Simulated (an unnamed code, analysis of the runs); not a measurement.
# Scatterers in a linear Tc chain, part 5 of 7

Wanted: T(E), conductance and thermopower of the chain with each of a few defects.

unnamed code; DFT PBE, plane waves, PAW; relaxation of a chain's period (the session's first sound run).

So far, conductance of the junction (G₀): step 5 (transmission between the leads, 13 atoms, spin none, defect …) 0.0280.

### Step 8. Transmission between the leads, 13 atoms, spin collinear, defect O set into the chain

This step: DFT PBE, plane waves, PAW; transmission of a junction in a chain (unnamed code).

The transmission is computed for this geometry, now with spin, unlike the transmission run before, since moments are present or seeded here.

Input file input.yaml:

```yaml
crystal:
  lattice:
    - [7.5, 0.0, 0.0]
    - [0.0, 7.5, 0.0]
    - [0.0, 0.0, 27.3357557235]
  atoms:
    - { symbol: Tc, position: [0.5, 0.5, 0.0] }
    - { symbol: Tc, position: [0.5, 0.5, 0.079331249] }
    - { symbol: Tc, position: [0.5, 0.5, 0.158662498] }
    - { symbol: Tc, position: [0.5, 0.5, 0.237993747] }
    - { symbol: Tc, position: [0.5, 0.5, 0.3133543633], spin: 0.29 }
    - { symbol: Tc, position: [0.5, 0.5, 0.3974139183], spin: -0.1 }
    - { symbol: Tc, position: [0.5, 0.5, 0.4689926301], spin: -0.66 }
    - { symbol: Tc, position: [0.5, 0.5, 0.6053716205], spin: 0.4 }
    - { symbol: Tc, position: [0.5, 0.5, 0.6764376839], spin: 0.36 }
    - { symbol: Tc, position: [0.5, 0.5, 0.762006253] }
    - { symbol: Tc, position: [0.5, 0.5, 0.841337502] }
    - { symbol: Tc, position: [0.5, 0.5, 0.920668751] }
    - { symbol: O, position: [0.5, 0.5, 0.5373023902] }
magnetization:
  spin_polarized: true
kpoints:
  mp_grid: { grid: [1, 1, 5] }
scf:
  occupations: { method: fermi_dirac, width: 0.05 }
hamiltonian:
  xc: pbe
output:
  transmission:
    e_range: [-2, 2]
    de: 0.035
    kmesh: [1, 1]
    reduced_basis: true
    leads: [[11, 0]]
  dos: { projected: true, e_range: [-4, 3] }
  write_potential: true
  write_density: true
  volumetric_format: npy
```

The run is started by

```console
$ dft run input.yaml --threads 4 --pin off --max-ram 8192MiB --backend cpu --events-out ev --progress --plain --runs-dir out
```

Numbers of over 12 decimals in the logs are rounded to 6 here.

Output:

```text
[...]
Crystal: 13 atoms, lattice volume = 1537.636 Å³
Basis set: ecut = 500 eV, 39115 PW (Γ)
Bands: 113, of which v1, the nominal top of the filled ones, is band 93 counted from 1 (92 counted from 0)
Symmetry: 8 space group operations
[...]
k-points: 3 of 5 (time reversal used)
[...]
Starting moments: Σ|m| = 1.81 μB on 5 of 13 sites
[...]
SCF iter   1: F=—  HF=-65305.199091 eV  |F-HF|=—  |Δ(HF+E_count)|=         —  Δρ=2.25e-2 (↑2.24e-2 ↓2.25e-2)  dr2=1.20e2  dr2_m=1.71e-1  M=0.511 μB ∫|m|=1.493 μB  β_m=0.30  ethr=3.10e-3  ⟨swp⟩=6.2  Hψ=2549  notcnv=0
[...]
SCF iter  71: F=-65294.123267 eV  HF=-65294.123267 eV  |F-HF|=2.05e-8  |Δ(HF+E_count)|=   2.05e-8  Δρ=5.75e-7 (↑3.02e-7 ↓5.75e-7)  dr2=2.25e-8  dr2_m=1.12e-9  M=3.419 μB ∫|m|=15.481 μB  ethr=4.37e-11  ⟨swp⟩=1.0  Hψ=1909  notcnv=0
SCF 1 converged in 71 iterations: F = -65294.123267 eV  dr2 = 2.25e-8
[...]
transmission: 74 of 444 steps passed
transmission: 111 of 444 steps passed
[...]
transmission: 444 of 444 steps passed
Bands: 125, of which v1, the nominal top of the filled ones, is band 93 counted from 1 (92 counted from 0)
Starting moments: Σ|m| = 22.06 μB on 12 of 13 sites
SCF iter   1: F=—  HF=-65293.224335 eV  |F-HF|=—  |Δ(HF+E_count)|=         —  Δρ=2.48e-2 (↑2.34e-2 ↓2.48e-2)  dr2=3.43e1  dr2_m=3.85e0  M=0.274 μB ∫|m|=13.463 μB  β_m=0.30  ethr=3.10e-3  ⟨swp⟩=5.3  Hψ=2809  notcnv=0  defer=33
[...]
SCF iter  31: F=-65294.123267 eV  HF=-65294.123267 eV  |F-HF|=3.42e-8  |Δ(HF+E_count)|=   2.84e-8  Δρ=7.46e-7 (↑7.46e-7 ↓6.35e-7)  dr2=3.89e-8  dr2_m=2.32e-9  M=3.419 μB ∫|m|=15.481 μB  ethr=2.43e-11  ⟨swp⟩=13.0  Hψ=3125  notcnv=0
SCF 2 converged in 31 iterations: F = -65294.123267 eV  dr2 = 3.89e-8
[...]
SCF converged after 71 iterations
an eigenvalue changed by more than its tolerance at an iteration that met the thresholds in force, so the SCF went on 1 time: the last check found none over its tolerance
Magnetization: 3.4188 μB (94.7094 up, 91.2906 down)
Absolute magnetization: 15.4866 μB (∫|ρ↑−ρ↓|, with the PAW one-centre terms)
[...]
Per-site moments (μB) at R_I (Å): [(0.471582, 0.894539), (0.594312, 0.894539), (-1.105444, 0.894539), (1.061516, 0.849766), (-0.547280, 0.849766), (0.216654, 0.807121), (0.628590, 0.770261), (0.542154, 0.767549), (0.348819, 0.801341), (-0.994578, 0.894539), (1.361828, 0.894539), (-1.041424, 0.894539), (-0.00524414, 0.767549)]
Free energy (F): -65294.123267 eV
[...]
Internal energy: -65294.014978 eV  (E = F + TS)
E sigma→0 (E₀):  -65294.069123 eV
Entropy (-TS):   -0.108288 eV (-8.330 meV/atom)
Fermi energy:    -1.334823 eV
[...]
--- Band table (eV; the first three rows and the last of 6) ---
  k-point 0 ↑: bands = [... 89 lower, -1.6939, -1.6865, -1.5928, -1.5928, -1.4931, -1.4840, -1.2959, -1.0577, ... 16 higher]
  k-point 1 ↑: bands = [... 89 lower, -1.6922, -1.6856, -1.4989, -1.4989, -1.4941, -1.4849, -1.2495, -1.0566, ... 16 higher]
  k-point 2 ↑: bands = [... 89 lower, -1.6842, -1.6260, -1.4956, -1.4862, -1.3574, -1.3574, -1.1523, -1.0548, ... 16 higher]
  k-point 2 ↓: bands = [... 89 lower, -1.6801, -1.6689, -1.1997, -1.0658, -1.0579, -1.0337, -1.0337, -0.9504, ... 16 higher]
--- Transmission ---
  basis      : 593 plane waves across, 37 finite elements along
  points     : 1, standing for a mesh of 1 x 1
[...]
filled         : 191.9 meV over the level at which it is neutral
    channels       : 2.000000e0 up, 4.000000e0 down
[...]
junction   : crystal 0 to crystal 0, 1.63 to 22.46 Å
    transmission   : 1.356011e-1 up, 1.238713e-1 down
    error estimate : 2.130914e-5 up, 7.237110e-6 down from the reduction of the transverse basis, at the most 3.447241e-3 at 1.640000 eV
    conductance    : 1.7813e13 S/m² at 300 K (1.7957e13 on every other energy)
[...]
resistance     : 5.3283e-2 Ω µm² beyond half of each lead's own
```

Wall time 12 min (4 threads of Arm Neoverse V1, shared host); peak memory 5.2 GiB.

This step gave:

```
energy at zero smearing                                       : -65294.0691 eV
total moment                                                  : 3.419 μB
absolute moment                                               : 15.49 μB
transmission at the energy nearest the Fermi level, spin up   : 0.1356
transmission at the energy nearest the Fermi level, spin down : 0.1239
channels at the energy nearest the Fermi level, spin up       : 2
channels at the energy nearest the Fermi level, spin down     : 4
step of the lead's Hamiltonian                                : 1190 meV
conductance of the junction                                   : 0.1293 G₀
```

The transmission by energy, zero at the Fermi level:

```
energy (eV)  spin up  spin down
      -2.00    0.293       1.27
      -1.90    0.223       1.19
      -1.79    0.194       1.13
      -1.69    0.146      0.997
      -1.58   0.0942      0.655
      -1.48   0.0946      0.316
      -1.37   0.0967     0.0832
      -1.23    0.107     0.0713
      -1.12    0.123     0.0650
      -1.02    0.126      0.161
      -0.92    0.144      0.399
      -0.81    0.187     0.0792
      -0.70    0.398     0.0635
      -0.60    0.493     0.0581
      -0.49    0.610     0.0551
      -0.39    0.839     0.0701
      -0.28     1.48     0.0939
      -0.18    0.143      0.112
      -0.07    0.136      0.123
      -0.01    0.136      0.124
       0.07    0.138      0.115
       0.17    0.148      0.130
       0.28    0.206      0.145
       0.38    0.374       1.04
       0.48    0.820      0.624
       0.59    0.646      0.565
       0.69    0.682      0.633
       0.80    0.713      0.592
       0.91    0.745      0.631
       1.01    0.798       1.04
       1.04    0.853      0.439
       1.11    0.964       1.30
       1.22     1.06      0.756
       1.29     1.07      0.817
       1.36     1.06      0.872
       1.47     1.03      0.959
       1.57    0.914       1.06
       1.68     1.04       1.16
       1.78    0.926      0.463
       1.89    0.848       1.28
       1.99    0.766       1.32
```

Open channels of the lead against energy, zero at the Fermi level:

```
energy (eV)  spin up  spin down
      -2.00        5          3
      -1.90        3          3
      -1.79        4          3
      -1.69        4          5
      -1.58        2          6
      -1.48        2          4
      -1.37        2          2
      -1.23        4          2
      -1.12        4          2
      -1.02        3          4
      -0.92        3          4
      -0.81        5          3
      -0.70        5          3
      -0.60        6          3
      -0.49        4          5
      -0.39        4          6
      -0.28        4          6
      -0.18        2          6
      -0.07        2          5
      -0.01        2          4
       0.07        2          4
       0.17        2          2
       0.28        4          2
       0.38        3          4
       0.48        5          4
       0.59        5          6
       0.69        4          5
       0.80        3          5
       0.91        3          5
       1.01        3          3
       1.11        4          3
       1.22        4          4
       1.36        4          4
       1.47        4          4
       1.57        4          4
       1.68        4          4
       1.78        4          2
       1.89        4          4
       1.99        4          4
```

Projected DOS an atom over height of the atomic layer and energy from the Fermi level. Layers: Tc Tc Tc Tc Tc Tc Tc O Tc Tc Tc Tc Tc (hydrogen named only where alone); broadened by a Gaussian of 0.15 eV, since few k-points sample the long cell.

Values in states/eV, 22 rows by 13 columns, each cell a mean:
```
0.58 0.61 0.63 0.49 0.22 0.85 0.88 0.10 0.81 0.74 0.22 0.63 0.71
0.95 1.14 1.29 1.16 0.41 1.02 1.13 0.19 1.51 1.45 0.55 1.30 1.28
2.96 3.21 2.85 1.98 1.12 1.98 2.39 0.23 3.27 3.18 1.99 1.99 2.62
2.30 2.23 2.91 1.94 2.00 2.60 2.90 0.09 1.85 1.92 3.61 2.04 2.82
1.54 1.50 1.87 3.45 3.29 1.80 1.82 0.09 0.96 0.82 2.67 4.07 2.30
1.44 1.64 1.21 2.76 2.60 1.22 1.28 0.16 1.15 0.98 1.68 2.56 1.00
2.10 2.00 0.49 1.15 1.45 1.10 1.24 0.15 2.35 2.05 2.00 1.11 0.50
3.90 3.47 1.25 0.99 1.91 2.00 1.97 0.07 1.28 1.14 1.23 0.93 1.32
2.43 2.07 1.77 0.39 1.34 0.94 0.89 0.11 0.76 0.84 1.02 0.44 1.77
1.25 1.29 2.01 0.56 2.35 1.48 1.67 0.21 2.40 2.11 2.54 0.40 1.94
2.27 2.54 1.74 0.61 2.38 1.75 1.76 0.16 1.51 1.44 2.50 0.48 1.61
3.12 3.48 2.41 0.79 2.57 1.84 1.12 0.10 1.08 1.54 3.56 1.07 2.74
1.45 1.42 3.76 2.47 3.07 2.47 2.06 0.11 2.76 3.07 3.64 2.39 4.33
1.32 1.08 3.95 4.66 2.67 2.72 3.18 0.44 2.28 2.32 2.29 4.40 2.98
1.07 0.72 1.79 3.44 1.52 1.25 1.33 0.57 0.76 0.83 1.50 4.18 1.41
0.38 0.38 0.37 0.71 0.37 0.68 0.45 0.53 0.36 0.60 0.42 0.83 0.35
0.46 0.64 0.27 0.54 0.34 0.87 0.35 0.95 0.27 0.80 0.36 0.53 0.29
0.69 0.87 0.46 0.71 0.45 1.34 0.43 1.69 0.39 1.36 0.53 0.77 0.45
0.79 1.07 0.63 0.55 0.58 1.14 0.37 1.41 0.39 1.26 0.68 0.77 0.48
1.08 1.51 0.60 0.50 0.68 0.78 0.36 0.83 0.37 0.89 0.81 0.94 0.37
0.80 0.92 0.59 0.52 0.45 0.77 0.54 0.37 0.53 0.85 0.57 0.75 0.64
0.83 0.73 0.80 0.85 0.44 1.14 0.98 0.20 0.95 1.27 0.59 1.02 1.05
```
Columns: height of the atomic layer (Å) from 0 to 25.2 (not evenly spaced); rows upwards: energy from the Fermi level (eV) from -3.98 to 1.47.

Site moment by atom:

```
atom  site moment (μB)
 Tc1              0.47
 Tc2              0.59
 Tc3             -1.11
 Tc4              1.06
 Tc5             -0.55
 Tc6              0.22
 Tc7              0.63
 Tc8              0.54
 Tc9              0.35
Tc10             -0.99
Tc11              1.36
Tc12             -1.04
 O13             -0.01
```

The conductance is 0.129 G₀, with 2 spin-up and 4 spin-down channels open in the lead. The lead's Hamiltonian steps by 1189.7 meV, which the program calls too much for a lead. The largest term of the program's error estimate is 97 %.

### Step 9. Conductance and thermopower from T(E), 13 atoms

This step: Landauer integrals over the computed T(E), interpolated linearly between its energies (analysis of the runs above).

Numbers from this step:

* conductance at 300 K, interpolated from T(E): 0.1293 G₀
* thermopower at 300 K: 0.4196 μV/K
* Lorenz number over L0: 1.008
* spin polarisation of the transmission: 4.736 %

T(E) held rigid; rough near sharp steps of T(E). The conductance at 300 K by shift of the leads' level:

shift of the leads' level (eV), conductance at 300 K (G₀) and a bar:
```
     -1.6      0.382 ##########
     -1.4      0.121 #
     -1.2      0.091 
     -1.0      0.160 ##
     -0.8      0.153 ##
     -0.6      0.277 ######
     -0.4      0.451 ############
     -0.2      0.171 ###
      0.0      0.129 #
      0.2      0.148 ##
      0.4      0.553 ################
      0.6      0.614 ##################
      0.8      0.659 ###################
      1.0      0.770 #######################
      1.2      0.921 ############################
      1.4      0.978 ##############################
      1.6      0.921 ############################
```

T(E) held rigid; rough near sharp steps of T(E). The thermopower at 300 K by shift of the leads' level:

```
shift of the leads' level (eV)  thermopower at 300 K (μV/K)
                          -1.6                         21.7
                          -1.4                         47.6
                          -1.2                        -5.69
                          -1.0                        -27.0
                          -0.8                        -8.62
                          -0.6                        -13.3
                          -0.4                        -24.1
                          -0.2                         74.4
                           0.0                        0.420
                           0.2                        -16.6
                           0.4                        -27.2
                           0.6                       -0.903
                           0.8                        -4.12
                           1.0                       -0.565
                           1.2                       -0.486
                           1.4                        -1.81
                           1.6                         2.33
```

The two levels move by half the bias each and T(E) is held rigid. Table of current from the zero-bias T(E) by bias:

```
bias (V)  current from the zero-bias T(E) (μA)
   0.000                                     0
   0.100                                  1.00
   0.200                                  2.01
   0.300                                  3.04
   0.400                                  4.16
   0.500                                  5.69
   0.600                                  8.15
   0.700                                  11.4
   0.800                                  15.2
   0.900                                  19.1
   1.000                                  22.9
   1.100                                  26.5
   1.200                                  30.0
   1.300                                  33.4
   1.400                                  36.8
   1.500                                  40.1
   1.600                                  43.2
   1.700                                  46.4
   1.800                                  49.8
   1.900                                  53.4
   2.000                                  57.0
```

The thermopower is 0.420 μV/K. The Lorenz ratio is 1.01, where the Wiedemann-Franz law gives 1. Moving the level by up to 0.1 eV either way gives -5.0 to 4.0 μV/K.

(Part 5 of 7 ends here.)

[Logs are printed without paths, hosts, clocks, repeated set-up lines and the standing remarks that a program may print on its own settings, such as how far it seeks lower states.]

[Hosts, paths, dates, database ids (printed as entryN), source tags and the programs' standing remarks are cut or masked in the printed files.]
